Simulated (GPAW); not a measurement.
## 1T-TaSTe monolayer: simulated STM images

Aim: Tersoff-Hamann images of 1T-TaSTe monolayer at several biases.

Program: GPAW 26.7.0. Level of theory: GPAW, PAW setups; layer in a repeated cell with vacuum, relaxation of atoms and in-plane cell, in the first sound run; inputs show where later runs differ. Results are calculated unless marked as measured.

## (1) The structure

The cell holds 3 atoms: 1 Te, 1 Ta and 1 S. Cell: a = 3.763 Å, b = 3.763 Å, c = 21.395 Å, α = 90.0°, β = 90.0°, γ = 120.0°. Vacuum lies along c.

## (2) Relaxation

The atoms are relaxed first, since the surface dipole, and with it the work function, follows the positions of the outer layers.

Input file run.py:

```python
import json
import numpy as np
from ase import Atoms
from ase.filters import FrechetCellFilter
from ase.optimize import BFGS
from gpaw import GPAW, PW

slab = Atoms(
    ['Te', 'Ta', 'S'],
    positions=[
        [1.88132, 1.08618, 9.00000],
        [0.00000, 0.00000, 10.96615],
        [-0.00000, 2.17236, 12.39472]],
    cell=[[3.76264, 0.0, 0.0], [-1.88132, 3.25855, 0.0], [0.0, 0.0, 21.3947]],
    pbc=[True, True, True])

slab.calc = GPAW(mode=PW(600), xc='PBE', kpts={'size': (9, 9, 1), 'gamma': True},
                 occupations={'name': 'fermi-dirac', 'width': 0.05}, nbands='160%',
                 convergence={'density': 1e-05}, maxiter=200,
                 symmetry={'tolerance': 1e-3}, txt='slab.txt')
result = {}
# The in-plane cell is free; stress needs a cell that repeats along all three vectors
path = []
opt = BFGS(FrechetCellFilter(slab, mask=[1, 1, 0, 0, 0, 1]), maxstep=0.2)
opt.attach(lambda: path.append((slab.get_potential_energy(), slab.positions.tolist(), slab.get_forces().tolist())))
result['relaxed'] = bool(opt.run(fmax=0.02, steps=45))
result['path'] = path
result['cell'] = slab.cell.tolist()
print('in-plane lattice', slab.cell.cellpar().round(4)[[0, 1, 5]])
energy = slab.get_potential_energy()
fermi = slab.calc.get_fermi_level()
v = slab.calc.get_electrostatic_potential().mean((0, 1)) - fermi
n = slab.calc.get_pseudo_density().mean((0, 1))
L = slab.cell[2, 2]
z = np.arange(len(v)) * L / len(v)
low, high = slab.positions[:, 2].min(), slab.positions[:, 2].max()
below, above = np.interp([low - 6.8, high + 6.8], z, v)
slopes = [np.interp(x, z, np.gradient(v, z)) for x in (low - 6.8, high + 6.8)]
eps = np.array([[slab.calc.get_eigenvalues(k, s) for k in range(len(slab.calc.get_ibz_k_points()))]
                for s in range(slab.calc.get_number_of_spins())]) - fermi
top, bottom = eps[eps < 0].max(), eps[eps > 0].min()
dipole = slab.get_dipole_moment()[2]
print(f'energy {energy:.4f} eV, Fermi level {fermi:.4f} eV, dipole {dipole:.5f} e A')
print(f'potential 6.8 A off the faces, from the Fermi level: lower {below:.4f} eV, upper {above:.4f} eV')
print(f'slope of the potential there: lower {slopes[0]:.5f}, upper {slopes[1]:.5f} eV/A')
print(f'nearest levels on the mesh: {top:.4f} and {bottom:.4f} eV')
print('magnetic moment', round(slab.get_magnetic_moment(), 3))
result.update(energy=energy, fermi=fermi, dipole=dipole, below=below, above=above, slopes=slopes, edges=[top, bottom],
              z=z.tolist(), v=v.tolist(), n=n.tolist(), positions=slab.positions.tolist(),
              forces=slab.get_forces(apply_constraint=False).tolist(), moments=slab.get_magnetic_moments().tolist())
json.dump(result, open('result.json', 'w'))
```

Command:

```sh
> OMP_NUM_THREADS=1 OPENBLAS_NUM_THREADS=1 python run.py
```

The log of the run:

```text
Step          Energy          fmax
BFGS:    0      -18.726548        1.850211
BFGS:    1      -18.858387        1.564452
BFGS:    2      -19.081265        0.750195
BFGS:    3      -19.099199        0.287415
BFGS:    4      -19.103758        0.267332
BFGS:    5      -19.129382        0.090702
BFGS:    6      -19.129752        0.045842
BFGS:    7      -19.129796        0.023008
BFGS:    8      -19.129808        0.000227
in-plane lattice [  3.5317   3.5317 119.9999]
energy -19.1208 eV, Fermi level -0.8384 eV, dipole -0.06729 e A
potential 6.8 A off the faces, from the Fermi level: lower 4.4887 eV, upper 4.7218 eV
slope of the potential there: lower -0.05238, upper -0.05249 eV/A
nearest levels on the mesh: -0.0224 and 0.1180 eV
magnetic moment 0.0
```

The job ended after 2.3 min (1 thread of AMD EPYC 9R45 (Zen 5), shared host; peak memory 0.34 GiB).

This step gave:

```
dipole along the normal                    : -0.06729 e·Å
levels nearest the Fermi level on the mesh : -0.02239, 0.1180 eV from the Fermi level
```

The electrostatic potential energy of an electron (without an applied field's), less the Fermi level, planar mean by z:

```tsv
z (Å)	electrostatic potential energy of an electron (without an applied field's), less the Fermi level, planar mean (eV)
0	4.61
1	4.55
2	4.50
3	4.45
4	4.40
5	4.34
6	4.28
7	4.02
8	0.539
9	-21.0
10	-4.09
11	-18.7
12	-9.73
13	-0.592
14	4.76
15	4.93
16	4.89
17	4.84
18	4.78
19	4.73
20	4.68
21	4.63
```

The pseudo valence density, planar mean by z:

```tsv
z (Å)	pseudo valence density, planar mean (e/Å³)
5	3.3e-5
6	5.6e-4
7	0.00974
8	0.144
9	0.122
10	0.327
11	1.07
12	0.457
13	0.245
14	0.0138
15	5.6e-4
16	2.4e-5
```

The relaxation lowered the energy of the cell by 0.407 eV (energies extrapolated to zero smearing; the optimiser's log prints free energies). The largest force left on a free atom is 2.3e-4 eV/Å.

## (3) Plane waves, PBE

The work function is the vacuum plateau of the electrostatic potential less the Fermi level; a dipole layer lets the two faces have plateaus of their own.

This step: GPAW, PAW setups; slab in vacuum (GPAW 26.7.0).

The cell differs from the one that the last finished run ended in (c 21.395 → 21.350 Å).

Input file run.py:

```python
import json
import numpy as np
from ase import Atoms
from ase.dft.stm import STM
from gpaw import GPAW, PW

slab = Atoms(
    ['Te', 'Ta', 'S'],
    positions=[
        [1.76585, 1.01952, 9.00000],
        [0.00000, -0.00000, 10.94089],
        [-0.00000, 2.03903, 12.35028]],
    cell=[[3.53171, -0.0, 0.0], [-1.76585, 3.05856, 0.0], [0.0, 0.0, 21.3503]],
    pbc=[True, True, False])

slab.calc = GPAW(mode=PW(400), xc='PBE', kpts={'size': (9, 9, 1), 'gamma': True},
                 occupations={'name': 'fermi-dirac', 'width': 0.05}, nbands='160%',
                 convergence={'density': 1e-05}, maxiter=200,
                 poissonsolver={'dipolelayer': 'xy'},
                 symmetry={'tolerance': 1e-3}, txt='slab.txt')
result = {}
energy = slab.get_potential_energy()
fermi = slab.calc.get_fermi_level()
v = slab.calc.get_electrostatic_potential().mean((0, 1)) - fermi
n = slab.calc.get_pseudo_density().mean((0, 1))
L = slab.cell[2, 2]
z = np.arange(len(v)) * L / len(v)
low, high = slab.positions[:, 2].min(), slab.positions[:, 2].max()
below, above = np.interp([low - 6.8, high + 6.8], z, v)
slopes = [np.interp(x, z, np.gradient(v, z)) for x in (low - 6.8, high + 6.8)]
eps = np.array([[slab.calc.get_eigenvalues(k, s) for k in range(len(slab.calc.get_ibz_k_points()))]
                for s in range(slab.calc.get_number_of_spins())]) - fermi
top, bottom = eps[eps < 0].max(), eps[eps > 0].min()
dipole = slab.get_dipole_moment()[2]
print(f'energy {energy:.4f} eV, Fermi level {fermi:.4f} eV, dipole {dipole:.5f} e A')
print(f'potential 6.8 A off the faces, from the Fermi level: lower {below:.4f} eV, upper {above:.4f} eV')
print(f'slope of the potential there: lower {slopes[0]:.5f}, upper {slopes[1]:.5f} eV/A')
print(f'nearest levels on the mesh: {top:.4f} and {bottom:.4f} eV')
print('magnetic moment', round(slab.get_magnetic_moment(), 3))
result.update(energy=energy, fermi=fermi, dipole=dipole, below=below, above=above, slopes=slopes, edges=[top, bottom],
              z=z.tolist(), v=v.tolist(), n=n.tolist(), positions=slab.positions.tolist(),
              forces=slab.get_forces(apply_constraint=False).tolist(), moments=slab.get_magnetic_moments().tolist())

# Images need the states of the whole zone, up to time reversal
slab.calc = slab.calc.fixed_density(symmetry={'point_group': False}, txt='states.txt', nbands='220%',
                                    convergence={'bands': 'CBM+0.8'})
stm = STM(slab)
result['stm'] = []
for bias in [-0.5, 0.5]:
    height = high + 4.0
    current = stm.get_averaged_current(bias, height)
    x, y, h = stm.scan(bias, current)
    i, f = divmod(height / L * stm.ldos.shape[2], 1)
    I = abs((1 - f) * stm.ldos[:, :, int(i)] + f * stm.ldos[:, :, int(i) + 1])
    print(f'bias {bias} V: mean current at 4.0 A {current:.4e}, corrugation {np.ptp(h):.4f} A')
    result['stm'].append(dict(bias=bias, current=current, h=(h - high).tolist(), I=I.tolist()))
json.dump(result, open('result.json', 'w'))
```

The log of the run:

```text
energy -19.0887 eV, Fermi level -0.8381 eV, dipole -0.04988 e A
potential 6.8 A off the faces, from the Fermi level: lower 4.2010 eV, upper 5.0313 eV
slope of the potential there: lower 0.00006, upper -0.00005 eV/A
nearest levels on the mesh: -0.0225 and 0.1180 eV
magnetic moment 0.0
bias -0.5 V: mean current at 4.0 A 9.0596e-07, corrugation 0.3909 A
bias 0.5 V: mean current at 4.0 A 2.6740e-06, corrugation 0.1235 A
```

The job ended after 36 s (1 thread; peak memory 0.35 GiB).

Numbers from this step:

| Item | Value |
| --- | --- |
| dipole along the normal | -0.04988 e·Å |
| levels nearest the Fermi level on the mesh | -0.02252, 0.1180 eV from the Fermi level |
| upper work function | 5.031 eV |
| lower work function | 4.201 eV |
| corrugation -0.5 | 0.3909 Å |
| corrugation 0.5 | 0.1235 Å |

The electrostatic potential energy of an electron (without an applied field's), less the Fermi level, planar mean by z:

```tsv
z (Å)	electrostatic potential energy of an electron (without an applied field's), less the Fermi level, planar mean (eV)
0	4.62
1	4.20
2	4.20
3	4.20
4	4.20
5	4.20
6	4.19
7	3.96
8	0.304
9	-20.9
10	-4.18
11	-18.7
12	-10.2
13	-0.234
14	4.82
15	5.02
16	5.03
17	5.03
18	5.03
19	5.03
20	5.03
21	4.98
```

The pseudo valence density, planar mean by z:

```tsv
z (Å)	pseudo valence density, planar mean (e/Å³)
5	3.9e-5
6	6.2e-4
7	0.0107
8	0.153
9	0.118
10	0.326
11	1.04
12	0.451
13	0.233
14	0.0132
15	5.1e-4
16	2.2e-5
```

Tip height over the top atom over a1 and a2. Sample bias -0.5 V, constant current at the mean current 4.0 Å over the top atom.

Ten even steps from '0' (3.73 Å) to '9' (4.12 Å):
```
012356788887653210
123577889887753211
235788999988753222
457889999988754333
567899999987654444
678999999987655555
788999999887665566
889999999887666667
888999988877666677
888888888776666677
777887777766776677
667776666667776666
555555566667766665
433344556666666554
222234556666665543
111234566777665432
001234567777654321
001245678887654210
```
Columns: a1 from 0 to 0.944; rows upwards: a2 from 0 to 0.944.

Local density of states summed over the bias window over a1 and a2. Sample bias -0.5 V, constant height 4.0 Å over the top atom.

Values in units of 1e-6 arbitrary, 12 rows by 16 columns, each cell a mean:
```
0.5 0.6 0.7 0.8 0.9 1.0 1.1 1.1 1.1 1.1 1.0 0.9 0.7 0.6 0.6 0.5
0.6 0.7 0.8 0.9 1.0 1.1 1.2 1.2 1.2 1.1 1.0 0.9 0.7 0.6 0.6 0.6
0.8 0.9 1.0 1.1 1.2 1.3 1.3 1.3 1.2 1.1 1.0 0.9 0.8 0.7 0.7 0.7
0.9 1.0 1.1 1.2 1.3 1.3 1.3 1.3 1.2 1.1 1.0 0.9 0.8 0.8 0.8 0.8
1.0 1.1 1.2 1.3 1.3 1.3 1.3 1.2 1.1 1.0 0.9 0.9 0.8 0.8 0.8 0.9
1.1 1.1 1.2 1.2 1.2 1.2 1.2 1.1 1.1 1.0 0.9 0.9 0.9 0.9 0.9 1.0
1.0 1.1 1.1 1.1 1.1 1.1 1.0 1.0 1.0 0.9 0.9 0.9 0.9 0.9 0.9 1.0
0.9 0.9 0.9 0.9 0.9 0.9 0.9 0.9 0.9 0.9 0.9 0.9 0.9 0.9 0.9 0.9
0.8 0.8 0.8 0.8 0.8 0.8 0.8 0.9 0.9 0.9 0.9 0.9 0.9 0.9 0.8 0.8
0.6 0.6 0.6 0.7 0.7 0.8 0.8 0.9 0.9 0.9 0.9 0.9 0.9 0.8 0.7 0.7
0.5 0.5 0.5 0.6 0.7 0.8 0.8 0.9 0.9 0.9 0.9 0.9 0.8 0.7 0.6 0.6
0.5 0.5 0.6 0.6 0.7 0.8 0.9 1.0 1.0 1.0 0.9 0.9 0.8 0.7 0.6 0.5
```
Columns: a1 from 0 to 0.944; rows upwards: a2 from 0 to 0.944.

Tip height over the top atom over a1 and a2. Sample bias 0.5 V, constant current at the mean current 4.0 Å over the top atom.

Ten even steps from '_' (3.93 Å) to '@' (4.06 Å):
```
____..--==++**########**++==--..____
__..--==++####%%%%%%####++==--..____
::--==++##%%@@@@@@@@%%##++==--::....
--==++##%%@@@@@@@@@@%%##++==--::..::
==++##%%@@@@@@@@@@@@%%##++==--::::--
++**##@@@@@@@@@@@@@@##**++==--::--==
**##%%@@@@@@@@@@@@%%##**++==----==++
**##%%@@@@@@@@@@%%##**++==------==++
**##%%@@@@@@@@%%##**++==--------==++
**####%%%%%%####**++==----------==++
****########****++==------------==++
++++++++++++++++==--------------==++
================----------------====
------------------------------------
::....::::::::----------------::::::
______....::--==============--::....
______..::--==++++++++++++==--::..__
______::--==++**********++==--::____
```
Columns: a1 from 0 to 0.944; rows upwards: a2 from 0 to 0.944.

Local density of states summed over the bias window over a1 and a2. Sample bias 0.5 V, constant height 4.0 Å over the top atom.

Ten even steps from '0' (2.34 × 1e-6 arbitrary) to '9' (3.13 × 1e-6 arbitrary):
```
001234566665432100
012345778775432100
123467899876432100
234679999976432111
345799999975432112
457899999875432223
567999999765332233
568999998654322234
567899876543222234
567777765432222234
555665554322222234
444444433222222233
333333332222222233
222222222222222222
111111222222222211
000011233333332110
000012334444332100
000123455555432100
```
Columns: a1 from 0 to 0.944; rows upwards: a2 from 0 to 0.944.

The potential is flat to 6.0e-5 eV/Å where it is read, so the vacuum is wide enough.

## (4) Outcome

| Quantity | Value |
| --- | --- |
| work function, upper and lower face | 5.031 and 4.201 eV |
| dipole along the normal | -0.0499 e Å |
| corrugation at -0.5 V | 0.391 Å |
| corrugation at 0.5 V | 0.124 Å |

In words: The corrugation at constant current is largest at -0.5 V, where the tip height varies by 0.39 Å over the cell. Negative sample bias images filled states, positive bias empty ones. The two faces differ by 0.83 eV, the step that the slab's dipole makes (e p/(ε0 A) gives 0.84 eV), so the dipole layer is needed. The images are of Tersoff-Hamann type: an s-wave tip, no tip-sample forces, heights closer than in a microscope. The starting lattice was a guess from atomic radii; the relaxation moved it by -6 %. The relaxation of atoms and cell ran in a fully periodic cell without the dipole layer, so the atoms of this polar layer felt a small spurious field. The cell holds an odd number of electrons, so without spin polarisation it must come out metallic and without a moment, whatever its true state. The layer's cell and atoms come from the relaxation; spin-orbit coupling and temperature are left out.

[Logs are printed without paths, hosts, clocks, repeated set-up lines and the standing remarks that a program may print on its own settings, such as how far it seeks lower states.]

[Hosts, paths, dates, database ids (printed as entryN), source tags and the programs' standing remarks are cut or masked in the printed files.]
